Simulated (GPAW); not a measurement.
# Does Fe1 on Cu4 001 carry moments in GPAW?

Wanted: the moments of Fe1 on Cu4 001 and the energy gained by spin polarisation.

Method: PBE; plane waves with GPAW's PAW setups, scalar-relativistic, in GPAW 26.7.0.

## 1. Starting point

The cell holds 5 atoms: 4 Cu and 1 Fe. Cell: a = 2.556 Å, b = 2.556 Å, c = 19.224 Å, α = 90.0°, β = 90.0°, γ = 90.0°. ideal sites on the substrate's mesh, layer spacings from atomic volumes, unrelaxed, 12 A of vacuum. Vacuum lies along c.

## 2. Order 1, typed as ferro +

Parallel moments need no larger cell; this start tests for a ferromagnetic state only.

The input, order1.py:

```python
import json
import numpy as np
from ase import Atoms
from ase.parallel import paropen, parprint
from gpaw import GPAW

atoms = Atoms(['Cu', 'Cu', 'Cu', 'Cu', 'Fe'],
    cell=[[2.556191, 0.0, 0.0],
         [0.0, 2.556191, 0.0],
         [0.0, 0.0, 19.2236]],
    scaled_positions=[[0.0, 0.0, 0.312116],
         [0.5, 0.5, 0.406058],
         [0.0, 0.0, 0.5],
         [0.5, 0.5, 0.593942],
         [0.0, 0.0, 0.687884]],
    pbc=True,
    magmoms=[0.0, 0.0, 0.0, 0.0, 2.6])
atoms.calc = GPAW(mode={'name': 'pw', 'ecut': 450},
    xc='PBE',
    kpts={'size': (18, 18, 1), 'gamma': True},
    occupations={'name': 'fermi-dirac', 'width': 0.05},
    convergence={'density': 1e-05, 'energy': 1e-05},
    maxiter=250,
    mixer={'name': 'pulay', 'beta': 0.03, 'nmaxold': 8, 'weight': 100},
    symmetry={'tolerance': 1e-4},
    txt='order1.txt')
e = atoms.get_potential_energy(force_consistent=True)
res = {'free_energy': e, 'energy_sigma0': atoms.get_potential_energy(), 'fermi_energy': atoms.calc.get_fermi_level()}
res['moments'] = atoms.get_magnetic_moments().tolist()
res['total'] = atoms.get_magnetic_moment()
parprint('site moments (muB):', np.round(res['moments'], 3))
parprint(f"total moment: {res['total']:.3f} muB")
parprint(f'free energy: {e:.6f} eV')
atoms.calc.write('order1.gpw')
with paropen('results.json', 'w') as f:
    json.dump(res, f)
```

On the command line:

```
$ OMP_NUM_THREADS=1 mpirun -n 4 gpaw python order1.py > order1.log
```

Numbers of over 12 decimals in the logs are rounded to 6 here.

What it wrote:

```text
site moments (muB): [-2.000e-03 -1.000e-03 -1.500e-02  5.000e-02  2.769e+00]
total moment: 2.833 muB
free energy: -21.667792 eV

--- order1.txt ---
Input parameters:
  mode=PW(ecut=450),
  convergence={'density': 1e-05, 'energy': 1e-05},
  kpts=MonkhorstPack(size=(18, 18, 1), gamma=True),
  maxiter=250,
  mixer=Pulay(name='pulay', nmaxold=8, beta=0.03, weight=100, sigma=0.015, g_ss=None),
  occupations=Occupations(name='fermi-dirac', width=0.05),
  symmetry=Symmetry(tolerance=0.0001),
  xc=XC(name='PBE')

Diagonalizing LCAO Hamiltonian
Converting LCAO to pw mode
   .-----.
  /|     |
 * |     |
 | |     |
 | |     |
 | |     |
 | |     |
 | |     |
 | |     |
 Fe|     |
 | |     |
 | | Cu  |
 | |     |
 | |     |
 Cu|     |
 | | Cu  |
 | |     |
 | |     |
 | |     |
 Cu|     |
 | |     |
 | |     |
 | |     |
 | |     |
 | .-----.
 |/     /
 *-----*

Atoms  # Å, Bohr magnetons
|   | symbol |        x |        y |         z |    initial magnetic moments |
|---|--------|----------|----------|-----------|-----------------------------|
| 0 |     Cu | 0.000000 | 0.000000 |  5.999993 | ( 0.0000,  0.0000,  0.0000) |
| 1 |     Cu | 1.278096 | 1.278096 |  7.805897 | ( 0.0000,  0.0000,  0.0000) |
| 2 |     Cu | 0.000000 | 0.000000 |  9.611800 | ( 0.0000,  0.0000,  0.0000) |
| 3 |     Cu | 1.278096 | 1.278096 | 11.417703 | ( 0.0000,  0.0000,  0.0000) |
| 4 |     Fe | 0.000000 | 0.000000 | 13.223607 | ( 0.0000,  0.0000,  2.6000) |

Unit cell  # Å
| periodic |        x |        y |         z |   lengths |    angles |
|----------|----------|----------|-----------|-----------|-----------|
|      yes | 2.556191 | 0.000000 |  0.000000 |  2.556191 | 90.000000 |
|      yes | 0.000000 | 2.556191 |  0.000000 |  2.556191 | 90.000000 |
|      yes | 0.000000 | 0.000000 | 19.223600 | 19.223600 | 90.000000 |

Number of symmetries: 8

BZ-sampling:
  Number of BZ points: 324
  Number of IBZ points: 55

  Monkhorst-Pack size: [18, 18, 1]
  Monkhorst-Pack shift: [0.027778, 0.027778, 0.0]

K-points  # in reciprocal-cell coordinates
|     |                                coordinates |     weight |
|-----|--------------------------------------------|------------|
|   0 | ( -0.00000000,  -0.00000000,   0.00000000) | 0.00308642 |
|   1 | (  0.05555556,  -0.00000000,   0.00000000) | 0.01234568 |
|   2 | (  0.05555556,   0.05555556,   0.00000000) | 0.01234568 |
|   3 | (  0.11111111,  -0.00000000,   0.00000000) | 0.01234568 |
|   4 | (  0.11111111,   0.05555556,   0.00000000) | 0.02469136 |
|   5 | (  0.11111111,   0.11111111,   0.00000000) | 0.01234568 |
|   6 | (  0.16666667,  -0.00000000,   0.00000000) | 0.01234568 |
|   7 | (  0.16666667,   0.05555556,   0.00000000) | 0.02469136 |
|   8 | (  0.16666667,   0.11111111,   0.00000000) | 0.02469136 |
|   9 | (  0.16666667,   0.16666667,   0.00000000) | 0.01234568 |
| ... |                                            |            |
|  54 | (  0.50000000,   0.50000000,   0.00000000) | 0.00308642 |

Plane wave coefficients: 2760
Cutoff: 450.000000 eV

Spin-components: 2 (collinear spins)
Bands:           37
Projectors:      30
Spin-degeneracy: 1
Datatype:        complex128

Parallelization:
  kpt:    4
  domain: 1
  band:   1

Density:
  Valence electrons: 52.0
  Components: 2
  Grid points: [14 14 96]
  Charge: 0.0  # |e|

Potential:
  Grid points: [14 14 96]

species:
  Cu:
    name:    Copper
    Z:       29.0
    valence: 11
    core:    18
    charge:  0.0  # [|e|]
    compensation charges:
      type: gauss
      rc: 0.33  # [Å]
      lmax: 2
    cutoffs:
      filter: 2.06  # [Å]
      core: 2.43  # [Å]
    projectors
    | kind |    occ | energy [eV] | rcut [Å] |
    |------|--------|-------------|----------|
    |   4s |  1.000 |      -4.609 |    1.164 |
    |   4p |  0.000 |      -0.698 |    1.164 |
    |   3d | 10.000 |      -5.039 |    1.058 |
    |    s |        |      22.603 |    1.164 |
    |    p |        |      26.513 |    1.164 |
    |    d |        |      22.172 |    1.058 |

    Using partial waves for Cu as LCAO basis

  Fe:
    name:    Iron
    Z:       26.0
    valence: 8
    core:    18
    charge:  0.0  # [|e|]
    compensation charges:
      type: gauss
      rc: 0.33  # [Å]
      lmax: 2
    cutoffs:
      filter: 2.06  # [Å]
      core: 2.67  # [Å]
    projectors
    | kind |    occ | energy [eV] | rcut [Å] |
    |------|--------|-------------|----------|
    |   4s |  2.000 |      -5.291 |    1.164 |
    |   4p |  0.000 |      -1.326 |    1.058 |
    |   3d |  6.000 |      -7.505 |    1.058 |
    |    s |        |      21.920 |    1.164 |
    |    p |        |      25.885 |    1.058 |
    |    d |        |      19.706 |    1.058 |

    Using partial waves for Fe as LCAO basis

Reference energy: -214705.261964  # eV

eigensolver:
  PPCG
  Converge bands: occupied
  niter=2

density mixing:
  Pulay-Mixer
  Linear mixing parameters: 0.03
  Old densities: 8
  Fourier metric: weight=100, sigma=0.015

occupation numbers:
  Fermi-Dirac:
    width: 0.0500  # eV

poisson solver:
  ecut: 3600.000000  # eV

xc functional:
  name: PBE with 2 nearest neighbor stencil

convergence criteria:
- Maximum integral of absolute [dens]ity change: 1e-05 electrons / valence electron
- Maximum [total energy] change in last 3 cyles: 1e-05 eV / valence electron
- Maximum integral of absolute [eigenst]ate change: 4e-08 eV^2 / valence electron
maximum number of iterations: 250

SCF iterations
|iter     |      energy | eigst |  dens |  magmom |
|---------|-------------|-------|-------|---------|
|iter:   1|       0s |  -33.182143 | +0.21 |       |  +2.6038|
|iter:   2|       5s |  -33.625449 | -0.65 | -0.57 |  +2.5308|
|iter:   3|      10s |  -24.166795 | -1.28 | -0.74 |  +2.5357|
|iter:   4|      15s |  -23.011839 | -1.62 | -0.96 |  +2.5570|
|iter:   5|      20s |  -22.504574 | -2.46 | -1.08 |  +2.5609|
|iter:   6|      25s |  -21.886886 | -1.90 | -1.16 |  +2.5781|
|iter:   7|      30s |  -21.675747 | -1.84 | -1.36 |  +2.6050|
|iter:   8|      34s |  -21.642137 | -2.83 | -1.61 |  +2.6186|
|iter:   9|      39s |  -21.641425 | -3.30 | -1.67 |  +2.6425|
|iter:  10|      44s |  -21.634075 | -3.55 | -1.72 |  +2.6575|
[... 28 iterations left out ...]
|iter:  39|     174s |  -21.655297c| -8.41c| -4.61 |  +2.8336|
|iter:  40|     176s |  -21.655298c| -8.31c| -4.65 |  +2.8336|
|iter:  41|     178s |  -21.655299c| -8.33c| -4.72 |  +2.8335|
|iter:  42|     180s |  -21.655299c| -8.47c| -4.80 |  +2.8334|
|iter:  43|     183s |  -21.655299c| -9.08c| -4.84 |  +2.8334|
|iter:  44|     185s |  -21.655299c| -8.65c| -4.84 |  +2.8333|
|iter:  45|     187s |  -21.655299c| -9.06c| -4.93 |  +2.8332|
|iter:  46|     190s |  -21.655299c| -9.35c| -4.95 |  +2.8332|
|iter:  47|     192s |  -21.655299c| -9.49c| -4.95 |  +2.8332|
|iter:  48|     194s |  -21.655300c| -8.76c| -5.00c|  +2.8331|

Converged in 48 steps
Energy contributions relative to reference atoms: (reference = -214705.261964)

Energy contributions:
  Kinetic:         -42.286182
  Coulomb:          32.638531
  Zero:              0.651884
  External:          0.000000
  Xc:              -12.647042
  Entropy:          -0.024984
  Spinorbit:         0.000000
  ----------------------------
  Free energy:     -21.667792
  Extrapolated:    -21.655300

dipole moment: (-17.314152, -17.314152, 0.000111)  # |e|*Ang

Total magnetic moment: (0.000000, 0.000000, 2.833142)

Local magnetic moments
|        x |        y |         z |
|----------|----------|-----------|
| 0.000000 | 0.000000 | -0.001723 |  # Cu   0
| 0.000000 | 0.000000 | -0.001498 |  # Cu   1
| 0.000000 | 0.000000 | -0.015434 |  # Cu   2
| 0.000000 | 0.000000 |  0.050132 |  # Cu   3
| 0.000000 | 0.000000 |  2.769368 |  # Fe   4

Fermi level: 1.654
Eigenvalues  # (at kpt = [-0.000, -0.000, 0.000])
| band index |      eig [eV] | occ [0-1] |      eig [eV] | occ [0-1] |
|------------|---------------|-----------|---------------|-----------|
|          0 |        -7.306 |     1.000 |        -7.315 |     1.000 |
|        ... |               |           |               |           |
|         20 |        -0.391 |     1.000 |        -0.120 |     1.000 |
|         21 |        -0.286 |     1.000 |         0.135 |     1.000 |
|         22 |        -0.125 |     1.000 |         0.135 |     1.000 |
|         23 |         0.101 |     1.000 |         0.199 |     1.000 |
|         24 |         0.101 |     1.000 |         0.355 |     1.000 |
|         25 |         0.201 |     1.000 |         1.459 |     0.980 |
|         26 |         0.285 |     1.000 |         1.736 |     0.160 |
|         27 |         0.285 |     1.000 |         2.876 |     0.000 |
|         28 |         0.595 |     1.000 |         2.876 |     0.000 |
|         29 |         1.446 |     0.985 |         2.913 |     0.000 |
|         30 |         2.792 |     0.000 |         3.833 |     0.000 |
|         31 |         5.809 |     0.000 |         5.816 |     0.000 |
|         32 |         6.678 |     0.000 |         6.702 |     0.000 |
|         33 |         8.089 |     0.000 |         8.196 |     0.000 |
|         34 |        10.618 |     0.000 |        10.684 |     0.000 |
|         35 |        11.117 |     0.000 |        11.246 |     0.000 |
|         36 |        14.628 |     0.000 |        14.647 |     0.000 |

No gap
No difference between direct/indirect transitions
```

The job ended after 3.4 min (4 MPI ranks of Arm Neoverse V1, shared host; peak memory 0.96 GiB).

Spin moment in the augmentation sphere by atom:

```tsv
atom	spin moment in the augmentation sphere (μB)
Cu1	0.00
Cu2	0.00
Cu3	-0.02
Cu4	0.05
Fe5	2.77
```

This step gave:

```
magnetization : 2.833 μB
final state   : ferromagnetic
```

After 48 cycles the largest moment stands at 2.77 μB.

## 3. Start 2: no spin polarisation

A run without seeds gives the energy of the state without moments.

nospin.py is the script of step 2 with these lines changed:

```diff
@@ -15,4 +15,3 @@
          [0.0, 0.0, 0.687884]],
-    pbc=True,
-    magmoms=[0.0, 0.0, 0.0, 0.0, 2.6])
+    pbc=True)
 atoms.calc = GPAW(mode={'name': 'pw', 'ecut': 450},
@@ -25,11 +24,7 @@
     symmetry={'tolerance': 1e-4},
-    txt='order1.txt')
+    txt='nospin.txt')
 e = atoms.get_potential_energy(force_consistent=True)
 res = {'free_energy': e, 'energy_sigma0': atoms.get_potential_energy(), 'fermi_energy': atoms.calc.get_fermi_level()}
-res['moments'] = atoms.get_magnetic_moments().tolist()
-res['total'] = atoms.get_magnetic_moment()
-parprint('site moments (muB):', np.round(res['moments'], 3))
-parprint(f"total moment: {res['total']:.3f} muB")
 parprint(f'free energy: {e:.6f} eV')
-atoms.calc.write('order1.gpw')
+atoms.calc.write('nospin.gpw')
 with paropen('results.json', 'w') as f:
```

On the command line:

```
$ OMP_NUM_THREADS=1 mpirun -n 4 gpaw python nospin.py > nospin.log
```

What it wrote:

```text
free energy: -20.839563 eV

--- nospin.txt ---
Input parameters:
  mode=PW(ecut=450),
  convergence={'density': 1e-05, 'energy': 1e-05},
  kpts=MonkhorstPack(size=(18, 18, 1), gamma=True),
  maxiter=250,
  mixer=Pulay(name='pulay', nmaxold=8, beta=0.03, weight=100, sigma=0.015, g_ss=None),
  occupations=Occupations(name='fermi-dirac', width=0.05),
  symmetry=Symmetry(tolerance=0.0001),
  xc=XC(name='PBE')

Diagonalizing LCAO Hamiltonian
Converting LCAO to pw mode
   .-----.
  /|     |
 * |     |
 | |     |
 | |     |
 | |     |
 | |     |
 | |     |
 | |     |
 Fe|     |
 | |     |
 | | Cu  |
 | |     |
 | |     |
 Cu|     |
 | | Cu  |
 | |     |
 | |     |
 | |     |
 Cu|     |
 | |     |
 | |     |
 | |     |
 | |     |
 | .-----.
 |/     /
 *-----*

Atoms  # Å, Bohr magnetons
|   | symbol |        x |        y |         z |    initial magnetic moments |
|---|--------|----------|----------|-----------|-----------------------------|
| 0 |     Cu | 0.000000 | 0.000000 |  5.999993 | ( 0.0000,  0.0000,  0.0000) |
| 1 |     Cu | 1.278096 | 1.278096 |  7.805897 | ( 0.0000,  0.0000,  0.0000) |
| 2 |     Cu | 0.000000 | 0.000000 |  9.611800 | ( 0.0000,  0.0000,  0.0000) |
| 3 |     Cu | 1.278096 | 1.278096 | 11.417703 | ( 0.0000,  0.0000,  0.0000) |
| 4 |     Fe | 0.000000 | 0.000000 | 13.223607 | ( 0.0000,  0.0000,  0.0000) |

Unit cell  # Å
| periodic |        x |        y |         z |   lengths |    angles |
|----------|----------|----------|-----------|-----------|-----------|
|      yes | 2.556191 | 0.000000 |  0.000000 |  2.556191 | 90.000000 |
|      yes | 0.000000 | 2.556191 |  0.000000 |  2.556191 | 90.000000 |
|      yes | 0.000000 | 0.000000 | 19.223600 | 19.223600 | 90.000000 |

Number of symmetries: 8

BZ-sampling:
  Number of BZ points: 324
  Number of IBZ points: 55

  Monkhorst-Pack size: [18, 18, 1]
  Monkhorst-Pack shift: [0.027778, 0.027778, 0.0]

Plane wave coefficients: 2760
Cutoff: 450.000000 eV

Spin-components: 1 (collinear spins)
Bands:           36
Projectors:      30
Spin-degeneracy: 2
Datatype:        complex128

Parallelization:
  kpt:    4
  domain: 1
  band:   1

Density:
  Valence electrons: 52.0
  Components: 1
  Grid points: [14 14 96]
  Charge: 0.0  # |e|

Potential:
  Grid points: [14 14 96]

[... setups left out ...]
Reference energy: -214705.261964  # eV

eigensolver:
  PPCG
  Converge bands: occupied
  niter=2

density mixing:
  Pulay-Mixer
  Linear mixing parameters: 0.03
  Old densities: 8
  Fourier metric: weight=100, sigma=0.015

occupation numbers:
  Fermi-Dirac:
    width: 0.0500  # eV

poisson solver:
  ecut: 3600.000000  # eV

xc functional:
  name: PBE with 2 nearest neighbor stencil

convergence criteria:
- Maximum integral of absolute [dens]ity change: 1e-05 electrons / valence electron
- Maximum [total energy] change in last 3 cyles: 1e-05 eV / valence electron
- Maximum integral of absolute [eigenst]ate change: 4e-08 eV^2 / valence electron
maximum number of iterations: 250

SCF iterations
|iter     |      energy | eigst |  dens |
|---------|-------------|-------|-------|
|iter:   1|       0s |  -34.719041 | +0.22 |       |
|iter:   2|       2s |  -33.698974 | -0.60 | -0.65 |
|iter:   3|       4s |  -23.555320 | -1.21 | -0.74 |
|iter:   4|       7s |  -22.501620 | -1.92 | -0.98 |
|iter:   5|       9s |  -21.845876 | -1.93 | -1.10 |
|iter:   6|      12s |  -21.505936 | -1.18 | -1.22 |
|iter:   7|      14s |  -21.269578 | -2.66 | -1.49 |
|iter:   8|      16s |  -21.035389 | -2.69 | -1.56 |
|iter:   9|      19s |  -20.877739 | -2.37 | -1.64 |
|iter:  10|      21s |  -20.845338 | -3.04 | -1.90 |
[... 12 iterations left out ...]
|iter:  23|      53s |  -20.811130c| -6.81 | -3.93 |
|iter:  24|      55s |  -20.811131c| -7.81c| -4.11 |
|iter:  25|      58s |  -20.811132c| -7.12 | -4.16 |
|iter:  26|      59s |  -20.811132c| -7.53c| -4.46 |
|iter:  27|      62s |  -20.811131c| -8.15c| -4.51 |
|iter:  28|      63s |  -20.811132c| -7.61c| -4.64 |
|iter:  29|      64s |  -20.811132c| -8.31c| -4.74 |
|iter:  30|      65s |  -20.811132c| -7.60c| -4.79 |
|iter:  31|      66s |  -20.811132c| -8.24c| -4.97 |
|iter:  32|      67s |  -20.811132c| -8.03c| -5.02c|

Converged in 32 steps
Energy contributions relative to reference atoms: (reference = -214705.261964)

Energy contributions:
  Kinetic:         -51.796723
  Coulomb:          40.385920
  Zero:              0.664338
  External:          0.000000
  Xc:              -10.036236
  Entropy:          -0.056862
  Spinorbit:         0.000000
  ----------------------------
  Free energy:     -20.839563
  Extrapolated:    -20.811132

dipole moment: (-17.321164, -17.321164, -0.034294)  # |e|*Ang

Fermi level: 1.458
Eigenvalues  # (at kpt = [-0.000, -0.000, 0.000])
| band index |      eig [eV] | occ [0-2] |
|------------|---------------|-----------|
|          0 |        -7.429 |     2.000 |
|        ... |               |           |
|         18 |        -0.482 |     2.000 |
|         19 |        -0.480 |     2.000 |
|         20 |        -0.480 |     2.000 |
|         21 |        -0.275 |     2.000 |
|         22 |        -0.038 |     2.000 |
|         23 |        -0.038 |     2.000 |
|         24 |         0.017 |     2.000 |
|         25 |         0.636 |     2.000 |
|         26 |         1.510 |     0.522 |
|         27 |         1.685 |     0.021 |
|         28 |         1.685 |     0.021 |
|         29 |         2.038 |     0.000 |
|         30 |         2.814 |     0.000 |
|         31 |         5.867 |     0.000 |
|         32 |         6.748 |     0.000 |
|         33 |         8.176 |     0.000 |
|        ... |               |           |
|         35 |        11.152 |     0.000 |

No gap
No difference between direct/indirect transitions
```

It took 74 s on 4 MPI ranks; peak memory 0.82 GiB.

This step gave:

```
final state : non-magnetic (no spin polarisation)
```

It lies 828 meV a seeded atom over the first start.

## 4. Energies of the orders

These are free energies at a smearing of 0.05 eV, so its entropy term is in the differences. They are divided by the number of seeded atoms, so that cells of unlike size compare.

Orders:

```tsv
start	final state	typed order kept	energy over the lowest (meV a seeded atom)	largest site moment (μB)	net moment (μB a primitive cell)	mesh matched	CPU time (s)
ferro +	ferromagnetic	yes	0	2.769	2.833	yes	816.4
no spin polarisation	non-magnetic	-	828.2	0	0	yes	296.4
```

## 5. Outcome

| Item | Value |
| --- | --- |
| lower run | with moments |
| largest site moment | 2.77 μB |
| energy gained by spin polarisation | 828 meV a seeded atom |

In words: The crystal holds moments, up to 2.77 μB, and gains 828 meV a seeded atom by them. No antiferromagnetic order was tried, so the session says nothing on how the moments order.

[Logs and program files are shortened in this print: banners, set-up blocks, solver, clock and traceback lines can be left out without a mark of their own.]

[Logs are printed without paths, hosts, clocks, repeated set-up lines and the standing remarks that a program may print on its own settings, such as how far it seeks lower states.]

[Hosts, paths, dates, database ids (printed as entryN), source tags and the programs' standing remarks are cut or masked in the printed files.]

[Where a cell is said to come from a database of computed structures, the database is the Materials Project.]
